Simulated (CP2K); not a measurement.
The N K edge of pyridinium was computed by TDDFT (CP2K XAS_TDP, aug-cc-pVDZ, TDA) at these levels: BHandHLYP, PBEh(45%) and PBEh(45%) + GW2X. The first three lines of N4 (bonded to 2 C and H) with a strength over 0.0015, energy in eV and strength:

```csv
run,first,second,third
1,399.53 (0.041),403.06 (0.023),405.92 (0.007)
2,397.14 (0.039),401.01 (0.021),403.59 (0.007)
3,402.05 (0.039),405.92 (0.020),408.50 (0.007)
```

Which run is which?

Run 1: BHandHLYP (50 % exact exchange). Run 2: PBEh(45%) (45 % exact exchange). Run 3: PBEh(45%) + GW2X (45 % exact exchange). Self-interaction lifts the core level, so the uncorrected lines rise with the share of exact exchange. The GW2X run keeps the spacings of its parent: 3.87 eV between the first two lines in run 3, 3.87 eV in run 2. Its shift is +4.91 eV, since the Kohn–Sham level at this share of exchange lies that far above the quasiparticle level.

Wall times of the underlying runs (CP2K, core-level spectrum, C5H6N, 12 atoms, charge +1, basis aug-cc-pVDZ), all on 4 threads of Arm Neoverse V1, shared host:

| level | runs | wall time |
| --- | --- | --- |
| PBEh(45%), all-electron | 2 | 16 to 49 s each |
| BHandHLYP, all-electron | 1 | 51 s |

[Banner, clock and machine lines of the logs are left out without a mark of their own.]

[Logs are printed without paths, hosts, clocks, repeated set-up lines and the standing remarks that a program may print on its own settings, such as how far it seeks lower states.]

[Hosts, paths, dates, database ids (printed as entryN), source tags and the programs' standing remarks are cut or masked in the printed files.]
